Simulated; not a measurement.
**Simulated STM of Cr monolayer on Mg(0001), started ferromagnetic**

What would an STM show on Cr monolayer on Mg(0001), started ferromagnetic at several biases?

Program: an electronic-structure code. Level of theory: plane-wave DFT, PBE, built-in PAW, in the first sound run; inputs show where later runs differ. Results are calculated unless marked as measured.

In doubt: warnings of the run leave room for a lower electronic state, so energies may not be the lowest and differences between runs may mislead.

## 1. Set-up

The cell holds 10 atoms: 8 Mg and 2 Cr. Cell: a = 6.420 Å, b = 3.210 Å, c = 27.404 Å, α = 90.0°, β = 90.0°, γ = 60.0°. Vacuum lies along c.

Structure file:

```cif
data_structure
_symmetry_space_group_name_H-M 'P 1'
_symmetry_Int_Tables_number 1
_cell_length_a 6.4200
_cell_length_b 3.2100
_cell_length_c 27.4039
_cell_angle_alpha 90.000
_cell_angle_beta 90.000
_cell_angle_gamma 60.000
_cell_volume 489.08
loop_
_atom_site_label
_atom_site_type_symbol
_atom_site_fract_x
_atom_site_fract_y
_atom_site_fract_z
_atom_site_occupancy
Mg1 Mg 0.00000 0.00000 0.31017 1
Mg2 Mg 0.50000 0.00000 0.31017 1
Mg3 Mg 0.33333 0.66667 0.40529 1
Mg4 Mg 0.83333 0.66667 0.40529 1
Mg5 Mg 0.00000 0.00000 0.50040 1
Mg6 Mg 0.50000 0.00000 0.50040 1
Mg7 Mg 0.33333 0.66667 0.59552 1
Mg8 Mg 0.83333 0.66667 0.59552 1
Cr9 Cr 0.00000 0.00000 0.68983 1
Cr10 Cr 0.50000 0.00000 0.68983 1
```

## 2. Relaxation

The structure is relaxed first, because levels and dipoles at a surface follow the positions of the outer atoms.

Input file input.yaml:

```yaml
crystal:
  lattice:
    - [6.42, 0.0, 0.0]
    - [1.605, 2.7799415461, 0.0]
    - [0.0, 0.0, 27.4038968511]
  atoms:
    - { symbol: Mg, position: [0.0, 0.0, 0.3101748648] }
    - { symbol: Mg, position: [0.5, 0.0, 0.3101748648] }
    - { symbol: Mg, position: [0.33333333, 0.66666667, 0.4052898046] }
    - { symbol: Mg, position: [0.83333333, 0.66666667, 0.4052898046] }
    - { symbol: Mg, position: [0.0, 0.0, 0.5004047444] }
    - { symbol: Mg, position: [0.5, 0.0, 0.5004047444] }
    - { symbol: Mg, position: [0.33333333, 0.66666667, 0.5955196843] }
    - { symbol: Mg, position: [0.83333333, 0.66666667, 0.5955196843] }
    - { symbol: Cr, position: [0.0, 0.0, 0.6898251352], spin: 3.0 }
    - { symbol: Cr, position: [0.5, 0.0, 0.6898251352], spin: 3.0 }
magnetization:
  spin_polarized: true
kpoints:
  mp_grid: { grid: [5, 10, 1] }
hamiltonian:
  xc: pbe
scf:
  occupations: { method: fermi_dirac, width: 0.1 }
  convergence: { dr2_threshold: 1.0e-08 }
efield:
  axis: 3
  dipole_correction: true
  ramp_position: 0.97
  ramp_width: 0.06
relax:
  f_tol: 0.015
  max_steps: 90
  constraints: [{ sites: [0, 1, 2, 3] }]
output:
  write_potential: true
  write_density: true
  volumetric_format: npy
```

Launch:

```
$ dft run input.yaml --threads 4 --pin off --max-ram 6144MiB --backend cpu --events-out ev --progress --plain --runs-dir out
```

Numbers of over 12 decimals in the logs are rounded to 6 here.

What it wrote:

```text
Engine: dft, aarch64-unknown-linux-gnu
Pseudopotentials: kind: paw
Pseudopotential: Mg, paw, valence charge 10, recommended cutoff 420 eV (normal), Mg.paw
Pseudopotential: Cr, paw, valence charge 14, recommended cutoff 420 eV (normal), Cr.paw
Functional definition: PBE
  parameter kappa = 0.804
  parameter beta = 0.066725
  exchange = pbe_x(kappa = kappa, mu = beta*pi^2/3)
  correlation = pbe_c(beta = beta)
Crystal: 10 atoms, lattice volume = 489.084 Å³
Basis set: ecut = 420 eV, 9587 PW (Γ), exchange–correlation on 90×48×384 points (8 copies of the dense FFT grid, shifted against one another)
Bands: 69, of which v1, the nominal top of the filled ones, is band 54 counted from 1 (53 counted from 0)
Symmetry: 4 space group operations
k-points: 18 of 50 (time reversal used)
Non-local potential: Mg, projectors of the file, l = 0: 3, l = 1: 2, l = 2: 1
Non-local potential: Cr, projectors of the file, l = 0: 3, l = 1: 2, l = 2: 3, l = 3: 1
PAW form: soft (Blöchl's): semilocal exchange-correlation on the pseudo side does not see the compensation charge
PAW one-centre angular grid: Mg, 110 points (default); XC on 64 Gauss nodes
PAW one-centre angular grid: Cr, 590 points (default); XC on 64 Gauss nodes
Initial density: superposition of atomic densities (neutral atoms: chi_scale 0, normalization atom)
Starting moments: Σ|m| = 6 μB on 2 of 10 sites
Initial wavefunctions: pseudopotential atomic-orbital guess
Functional: x = pbe(κ = 0.804, μ = 0.219515), c = pbe(β = 0.066725)
SCF iter   1: F=—  HF=-22140.344962 eV  |F-HF|=—  |Δ(HF+E_count)|=         —  Δρ=2.12e-2 (↑1.04e-2 ↓2.12e-2)  dr2=1.03e1  dr2_m=2.84e-1  M=6.833 μB ∫|m|=7.078 μB  β_m=1.00  ethr=3.10e-3  p=0.000 e·Å  D=1.52e-6 V/Å  ΔV_dip=-0.00 eV  dr2_dipole=1.93e0  V_vac-E_F(+/−)=4.86/4.86 eV  ⟨swp⟩=13.7  Hψ=13650  notcnv=0
Mixer restart at iter 1: flushing history
efield: sawtooth ramp at fractional position 0.9700 (set: `efield.ramp_position`, or a place that a band, a saddle search or an elastic batch's reference lends), width 0.0600; the density the first Hamiltonian is built on has a dipole p = 0.000 e·Å; the dipole correction subtracts the counter field D = 1.52e-6 V/Å, which shifts the + side's vacuum level by -0.00 eV against the − side's; the planar-averaged density in the ramp window peaks in size at 4.4e-6 e/Å³
preconditioner: auto → LDOS  [metal: Δε(μ)=0.055 eV  Ē_g=3.956 eV  σ=0.100 eV  W_gap=0.13  n_scr=62 (ndim 8)  ℏωp=8.9 eV  f_vac=0.472  D(μ)=7.78/eV (n_scr^D=36)]
spin=Collinear: LDOS preconditioning applied to the charge; magnetization (m = ρ↑ − ρ↓) channel mixes plain (no charge-response kernel on spin).
SCF iter   2: F=—  HF=-22140.009339 eV  |F-HF|=—  |Δ(HF+E_count)|=   3.36e-1  Δρ=1.20e-2 (↑5.29e-3 ↓1.20e-2)  dr2=3.17e0  dr2_m=1.64e-1  M=7.358 μB ∫|m|=7.682 μB  β_m=0.51  ethr=3.10e-3  p=-0.020 e·Å  D=-7.32e-3 V/Å  ΔV_dip=0.20 eV  dr2_dipole=5.63e-1  V_vac-E_F(+/−)=4.66/4.46 eV  ⟨swp⟩=2.1  Hψ=3627  notcnv=0  defer=13
density mixer auto → msr1: a metal under ldos (density of states about μ 1.70 of a free-electron gas's, 62 screened modes)
SCF iter   3: F=—  HF=-22140.443475 eV  |F-HF|=—  |Δ(HF+E_count)|=   4.34e-1  Δρ=5.37e-3 (↑5.37e-3 ↓5.24e-3)  dr2=7.89e-2  dr2_m=1.13e-1  M=8.226 μB ∫|m|=8.619 μB  β_m=0.76  ethr=2.93e-3  p=-0.028 e·Å  D=-1.03e-2 V/Å  ΔV_dip=0.28 eV  dr2_dipole=1.85e-3  V_vac-E_F(+/−)=4.12/3.84 eV  ⟨swp⟩=2.2  Hψ=3220  notcnv=0  defer=15
SCF iter   4: F=—  HF=-22141.070104 eV  |F-HF|=—  |Δ(HF+E_count)|=         —  Δρ=1.03e-2 (↑1.03e-2 ↓3.17e-3)  dr2=3.23e-1  dr2_m=1.88e-1  M=9.177 μB ∫|m|=9.526 μB  β_m=0.76  ethr=7.31e-5  p=-0.022 e·Å  D=-8.26e-3 V/Å  ΔV_dip=0.23 eV  dr2_dipole=2.04e-3  V_vac-E_F(+/−)=3.91/3.68 eV  ⟨swp⟩=2.3  Hψ=4905  notcnv=0  defer=15
SCF iter   5: F=—  HF=-22141.031467 eV  |F-HF|=—  |Δ(HF+E_count)|=   3.86e-2  Δρ=3.13e-3 (↑3.13e-3 ↓2.72e-3)  dr2=1.21e-2  dr2_m=3.61e-2  M=9.060 μB ∫|m|=9.398 μB  β_m=0.69  ethr=7.31e-5  p=-0.014 e·Å  D=-5.14e-3 V/Å  ΔV_dip=0.14 eV  dr2_dipole=2.13e-5  V_vac-E_F(+/−)=3.81/3.67 eV  ⟨swp⟩=2.5  Hψ=4974  notcnv=0  defer=18
SCF iter   6: F=—  HF=-22141.030855 eV  |F-HF|=—  |Δ(HF+E_count)|=   6.12e-4  Δρ=7.62e-4 (↑7.62e-4 ↓3.61e-4)  dr2=3.02e-3  dr2_m=8.55e-4  M=9.077 μB ∫|m|=9.412 μB  β_m=0.71  ethr=1.12e-5  p=-0.017 e·Å  D=-6.39e-3 V/Å  ΔV_dip=0.18 eV  dr2_dipole=3.17e-4  V_vac-E_F(+/−)=3.88/3.70 eV  ⟨swp⟩=2.0  Hψ=3646  notcnv=0  defer=23
SCF iter   7: F=—  HF=-22141.032113 eV  |F-HF|=—  |Δ(HF+E_count)|=   1.26e-3  Δρ=4.39e-4 (↑4.39e-4 ↓4.09e-4)  dr2=1.48e-3  dr2_m=7.59e-4  M=9.113 μB ∫|m|=9.449 μB  β_m=0.85  ethr=2.80e-6  p=-0.020 e·Å  D=-7.27e-3 V/Å  ΔV_dip=0.20 eV  dr2_dipole=6.27e-4  V_vac-E_F(+/−)=3.91/3.71 eV  ⟨swp⟩=2.0  Hψ=4228  notcnv=0  defer=28
SCF iter   8: F=—  HF=-22141.032762 eV  |F-HF|=—  |Δ(HF+E_count)|=   6.49e-4  Δρ=1.52e-4 (↑8.57e-5 ↓1.52e-4)  dr2=6.56e-4  dr2_m=4.67e-5  M=9.129 μB ∫|m|=9.465 μB  β_m=0.86  ethr=1.37e-6  p=-0.019 e·Å  D=-7.17e-3 V/Å  ΔV_dip=0.20 eV  dr2_dipole=2.28e-4  V_vac-E_F(+/−)=3.90/3.71 eV  ⟨swp⟩=2.0  Hψ=2930  notcnv=0  defer=28
SCF iter   9: F=—  HF=-22141.032879 eV  |F-HF|=—  |Δ(HF+E_count)|=   1.17e-4  Δρ=8.02e-5 (↑8.02e-5 ↓2.36e-5)  dr2=1.21e-4  dr2_m=7.84e-6  M=9.140 μB ∫|m|=9.478 μB  β_m=0.83  ethr=6.07e-7  p=-0.020 e·Å  D=-7.29e-3 V/Å  ΔV_dip=0.20 eV  dr2_dipole=4.85e-5  V_vac-E_F(+/−)=3.91/3.71 eV  ⟨swp⟩=2.0  Hψ=2961  notcnv=0  defer=28
SCF iter  10: F=—  HF=-22141.032881 eV  |F-HF|=—  |Δ(HF+E_count)|=   1.91e-6  Δρ=3.35e-5 (↑3.35e-5 ↓7.84e-6)  dr2=1.62e-5  dr2_m=1.64e-6  M=9.144 μB ∫|m|=9.481 μB  β_m=0.85  ethr=1.12e-7  p=-0.020 e·Å  D=-7.28e-3 V/Å  ΔV_dip=0.20 eV  dr2_dipole=6.54e-6  V_vac-E_F(+/−)=3.91/3.71 eV  ⟨swp⟩=2.0  Hψ=2821  notcnv=0  defer=28
SCF iter  11: F=—  HF=-22141.032881 eV  |F-HF|=—  |Δ(HF+E_count)|=   2.13e-7  Δρ=8.56e-6 (↑8.56e-6 ↓4.79e-6)  dr2=2.67e-7  dr2_m=1.89e-7  M=9.143 μB ∫|m|=9.481 μB  β_m=0.89  ethr=1.50e-8  p=-0.020 e·Å  D=-7.29e-3 V/Å  ΔV_dip=0.20 eV  dr2_dipole=5.23e-8  V_vac-E_F(+/−)=3.91/3.71 eV  ⟨swp⟩=2.0  Hψ=2872  notcnv=0  defer=28
SCF iter  12: F=—  HF=-22141.032881 eV  |F-HF|=—  |Δ(HF+E_count)|=   1.14e-7  Δρ=2.07e-6 (↑2.07e-6 ↓1.78e-6)  dr2=3.39e-8  dr2_m=1.52e-8  M=9.143 μB ∫|m|=9.481 μB  β_m=0.92  ethr=2.47e-10  p=-0.020 e·Å  D=-7.29e-3 V/Å  ΔV_dip=0.20 eV  dr2_dipole=1.41e-8  V_vac-E_F(+/−)=3.91/3.71 eV  ⟨swp⟩=2.7  Hψ=3345  notcnv=0  defer=28
[...]
SCF iter   3: F=—  HF=-22141.185245 eV  |F-HF|=—  |Δ(HF+E_count)|=   6.97e-5  Δρ=1.13e-4 (↑1.13e-4 ↓9.96e-5)  dr2=1.82e-4  dr2_m=3.93e-5  M=8.973 μB ∫|m|=9.253 μB  β_m=0.65  ethr=5.22e-7  p=-0.010 e·Å  D=-3.65e-3 V/Å  ΔV_dip=0.10 eV  dr2_dipole=6.80e-6  V_vac-E_F(+/−)=3.81/3.71 eV  ⟨swp⟩=1.4  Hψ=2534  notcnv=0  defer=39
SCF iter   4: F=—  HF=-22141.185254 eV  |F-HF|=—  |Δ(HF+E_count)|=   8.61e-6  Δρ=1.67e-5 (↑1.23e-5 ↓1.67e-5)  dr2=7.89e-6  dr2_m=2.53e-7  M=8.969 μB ∫|m|=9.249 μB  β_m=0.66  ethr=1.68e-7  p=-0.010 e·Å  D=-3.71e-3 V/Å  ΔV_dip=0.10 eV  dr2_dipole=3.85e-6  V_vac-E_F(+/−)=3.81/3.71 eV  ⟨swp⟩=2.0  Hψ=2871  notcnv=0  defer=39
SCF iter   5: F=—  HF=-22141.185255 eV  |F-HF|=—  |Δ(HF+E_count)|=   9.63e-7  Δρ=9.28e-6 (↑9.28e-6 ↓9.27e-6)  dr2=4.20e-6  dr2_m=2.93e-7  M=8.968 μB ∫|m|=9.248 μB  β_m=0.83  ethr=7.31e-9  p=-0.010 e·Å  D=-3.72e-3 V/Å  ΔV_dip=0.10 eV  dr2_dipole=2.72e-6  V_vac-E_F(+/−)=3.81/3.71 eV  ⟨swp⟩=2.0  Hψ=3005  notcnv=0  defer=39
SCF iter   6: F=—  HF=-22141.185255 eV  |F-HF|=—  |Δ(HF+E_count)|=   5.89e-7  Δρ=1.20e-5 (↑1.20e-5 ↓2.96e-6)  dr2=6.22e-7  dr2_m=1.52e-7  M=8.968 μB ∫|m|=9.248 μB  β_m=0.70  ethr=3.89e-9  p=-0.010 e·Å  D=-3.75e-3 V/Å  ΔV_dip=0.10 eV  dr2_dipole=1.05e-8  V_vac-E_F(+/−)=3.81/3.71 eV  ⟨swp⟩=2.0  Hψ=2807  notcnv=0  defer=39
SCF iter   7: F=—  HF=-22141.185255 eV  |F-HF|=—  |Δ(HF+E_count)|=   9.09e-8  Δρ=8.35e-7 (↑8.35e-7 ↓4.78e-7)  dr2=1.23e-8  dr2_m=8.54e-10  M=8.968 μB ∫|m|=9.248 μB  β_m=0.71  ethr=5.76e-10  p=-0.010 e·Å  D=-3.75e-3 V/Å  ΔV_dip=0.10 eV  dr2_dipole=1.02e-9  V_vac-E_F(+/−)=3.81/3.71 eV  ⟨swp⟩=2.0  Hψ=4203  notcnv=0  defer=39
SCF iter   8: F=—  HF=-22141.185255 eV  |F-HF|=—  |Δ(HF+E_count)|=   9.18e-9  Δρ=5.65e-7 (↑5.65e-7 ↓2.08e-7)  dr2=1.70e-8  dr2_m=3.37e-10  M=8.968 μB ∫|m|=9.248 μB  β_m=0.79  ethr=1.14e-11  p=-0.010 e·Å  D=-3.75e-3 V/Å  ΔV_dip=0.10 eV  dr2_dipole=7.93e-9  V_vac-E_F(+/−)=3.81/3.71 eV  ⟨swp⟩=2.1  Hψ=2991  notcnv=0  defer=39
SCF iter   9: F=-22141.185255 eV  HF=-22141.185255 eV  |F-HF|=1.20e-10  |Δ(HF+E_count)|=   2.67e-9  Δρ=8.10e-8 (↑8.10e-8 ↓6.77e-8)  dr2=2.47e-10  dr2_m=1.57e-11  M=8.968 μB ∫|m|=9.248 μB  ethr=9.26e-12  p=-0.010 e·Å  D=-3.75e-3 V/Å  ΔV_dip=0.10 eV  dr2_dipole=1.33e-10  V_vac-E_F(+/−)=3.81/3.71 eV  ⟨swp⟩=6.0  Hψ=11071  notcnv=0
SCF 4 converged in 9 iterations: F = -22141.185255 eV  dr2 = 2.47e-10
relax step   4: F+E_penalty+E_count = -22141.18525515 eV  Δ(F+E_penalty+E_count) = -7.581e-4 eV  max|allowed force component| = 8.947e-4 eV/Å  Δτ_max = 0.0111 Å  (9 SCF iters, accepted)
NSCF: frozen V_eff on 18 k-points
the band table was solved once a step of the walk had ended and its energy, with any forces and stress, was formed, with the checks that follow a solve (11140 applications of the Hamiltonian). They found nothing against the state; the energy, forces and stress were not computed again (output.eigenvalues in the input reference)
WARN: The output density's exchange-correlation potential varies sharply where the density is thin. Do not read a vacuum level from v_tot or v_xc, or from such a field of the output density. On a cell that repeats whose density bears no net charge and no dipole along the vacuum's axis use v_es (v_loc + v_h of the components); under efield.dipole_correction with no amplitude use v_es + v_field, which holds any externa [...]
WARN: an SCF from antiferromagnetic starting moments (0.00, 0.00, 0.00, 0.00, 0.00, 0.00, 0.00, 0.00, -3.91, 3.91 Bohr magnetons, atom by atom) was not made, by what the run has read of turns of its moments that order reads lower: the deck asks for what bars it, or types moments that do (magnetization.spin_polarized, in the input reference, names some of the keys), or the run goes by scf.lower_state_search: light, the default, which as a rule tries one only behind a close that has lost an order of both signs, or on which an open d or half-filled 4f shell of a PAW file has lost a moment that was set nearer to Hund's than to what is left; [rest of the remark cut]
SCF converged after 9 iterations
Magnetization: 8.9680 μB (58.4840 up, 49.5160 down)
Absolute magnetization: 9.2493 μB (∫|ρ↑−ρ↓|, with the PAW one-centre terms)
Spin contamination: 0.3736 ħ² per cell (⟨S²⟩ above its minimum at these occupations)
Per-site moments (μB) at R_I (Å): [(-0.00085252, 1.319268), (-0.00085252, 1.319268), (-0.00475962, 1.319268), (-0.00475962, 1.319268), (0.00207382, 1.324125), (0.00207382, 1.324125), (-0.017712, 1.214423), (-0.017712, 1.214423), (3.960242, 1.214423), (3.960242, 1.214423)]
Free energy (F): -22141.185255 eV
Harris-Foulkes:  -22141.185255 eV  (|F-HF|=1.20e-10)
Internal energy: -22141.003915 eV  (E = F + TS)
E sigma→0 (E₀):  -22141.094585 eV
Entropy (-TS):   -0.181340 eV (-18.134 meV/atom)
Fermi energy:    0.998864 eV
Dipole field:    D = -0.003757 V/Å  (p = -0.010155 e·Å, saw-weighted, corrected)
Work function:   Φ+ = 3.8140 eV   Φ− = 3.7110 eV
Levels:          The Fermi level and band energies are counted from a zero that moves with the ramp; work functions are not
--- Per-component energies (eV) ---
  E_band       = -4009.317084
  E_kinetic    = 1275.339463
  E_local      = -92615.548266  (includes V_loc(G=0)·N_el)
  E_nonlocal   = 939.372980
  E_hartree    = 43876.009985
  E_xc         = -497.028921
  E_vxc        = -636.433516  (∫ρ·V_xc dr)
  E_paw        = -4742.993584  (= ΣΔE_a)
  E_vpaw       = -724.206838  (= ΣTr[D̂ρ^β])
  E_aug_tail   = 0.000692  (compensation charges beyond the density's cutoff)
  E_efield     = 0.000019  (sawtooth field / dipole correction)
  E_vefield    = 0.138952  (∫n·V_field dr)
  E_ewald      = 29623.843715
  E_smearing   = -0.181340  (= −TS)
  E_closure    = -0.000000  (closes the sum)
  Σ components = -22141.185255   (vs F -22141.185255, Δ=0.00e0)
--- Forces (eV/Å), atoms counted from 1 ---
  atom   1  Mg    -0.00000002     0.00000001    -0.04527328
  atom   2  Mg    -0.00000002     0.00000001    -0.04527328
  atom   3  Mg    -0.00000011     0.00000006     0.04429042
  atom   4  Mg    -0.00000011     0.00000006     0.04429042
  atom   5  Mg    -0.00000001     0.00000001     0.00089469
  atom   6  Mg    -0.00000001     0.00000001     0.00089469
  atom   7  Mg     0.00000004    -0.00000002    -0.00002288
  atom   8  Mg     0.00000004    -0.00000002    -0.00002288
  atom   9  Cr     0.00000010    -0.00000006     0.00011162
  atom  10  Cr     0.00000010    -0.00000006     0.00011162
  max |Σ_I F_I| component: 1.14e-6 eV/Å
--- Band table (eV; the first three rows and the last of 36) ---
  k-point 0 ↑: bands = [... 50 lower, -0.3941, -0.2151, -0.2151, -0.0896, 0.1209, 0.2368, 0.3404, 0.3404, ... 11 higher]
  k-point 1 ↑: bands = [... 50 lower, -0.3053, -0.2860, -0.1262, -0.0266, 0.0170, 0.0549, 0.2745, 0.3193, ... 11 higher]
  k-point 2 ↑: bands = [... 50 lower, -0.4381, -0.3396, -0.3313, -0.1327, 0.0909, 0.1165, 0.2656, 0.5399, ... 11 higher]
  k-point 17 ↓: bands = [... 50 lower, 1.5005, 1.5005, 2.3716, 2.3716, 2.5772, 2.5772, 3.3401, 3.3401, ... 11 higher]
--- Relaxed structure (4 steps of the walk, 4 accepted, 0 SCFs on fresh bases) ---
  F+E_penalty+E_count = -22141.18525515 eV   max|allowed force component| = 8.947e-4 eV/Å
  atoms:
    - { symbol: Mg, position: [0.0, 0.0, 0.3101748648] }
    - { symbol: Mg, position: [0.5, 0.0, 0.3101748648] }
    - { symbol: Mg, position: [0.33333333, 0.666667, 0.4052898046] }
    - { symbol: Mg, position: [0.83333333, 0.666667, 0.4052898046] }
    - { symbol: Mg, position: [-7.534802228020749e-8, 7.53480222796832e-8, 0.501511] }
    - { symbol: Mg, position: [0.500000, 7.534802227968319e-8, 0.501511] }
    - { symbol: Mg, position: [0.333333, 0.666667, 0.597341] }
    - { symbol: Mg, position: [0.833333, 0.666667, 0.597341] }
    - { symbol: Cr, position: [-1.8269465050142517e-7, 1.8269465050569485e-7, 0.680815] }
    - { symbol: Cr, position: [0.500000, 1.8269465050569488e-7, 0.680815] }
```

It took 3.9 min on 4 threads of Arm Neoverse N1, shared host; peak memory 1.6 GiB; 15 min of CPU time.

Relaxation path:

```csv
step,energy less that of the first step (eV),largest force component (eV/Å)
1,0.0000,0.4483
2,-0.1453,0.1217
3,-0.1516,0.0439
4,-0.1524,0.0009
```

Forces are held to the 4 operations that the run works with; a distortion that breaks them can't arise in this run.

The atoms that moved most (Å):

```csv
atom,dx,dy,dz,length
Cr10,0.000,0.000,-0.247,0.247
Cr9,0.000,0.000,-0.247,0.247
Mg7,0.000,0.000,0.050,0.050
Mg8,0.000,0.000,0.050,0.050
Mg5,0.000,0.000,0.030,0.030
Mg6,0.000,0.000,0.030,0.030
```

This step gave:

| Property | Result |
| --- | --- |
| energy at zero smearing | -22141.0946 eV |
| total moment | 8.968 μB |
| work function, upper face | 3.814 eV |
| work function, lower face | 3.711 eV |
| dipole along the normal | -0.01016 e·Å |
| step between the vacuum levels | 0.1030 eV |

Site moment by atom:

```csv
atom,site moment (μB)
Mg1,0.00
Mg2,0.00
Mg3,0.00
Mg4,0.00
Mg5,0.00
Mg6,0.00
Mg7,-0.02
Mg8,-0.02
Cr9,3.96
Cr10,3.96
```

The relaxation took 4 steps and lowered the energy by 0.15 eV; the largest force on the free atoms ends at 8.9e-4 eV/Å.

The work function of the upper face is 3.81 eV.

[end of part 1 of 3]

[Logs are printed without paths, hosts, clocks, repeated set-up lines and the standing remarks that a program may print on its own settings, such as how far it seeks lower states.]

[Hosts, paths, dates, database ids (printed as entryN), source tags and the programs' standing remarks are cut or masked in the printed files.]
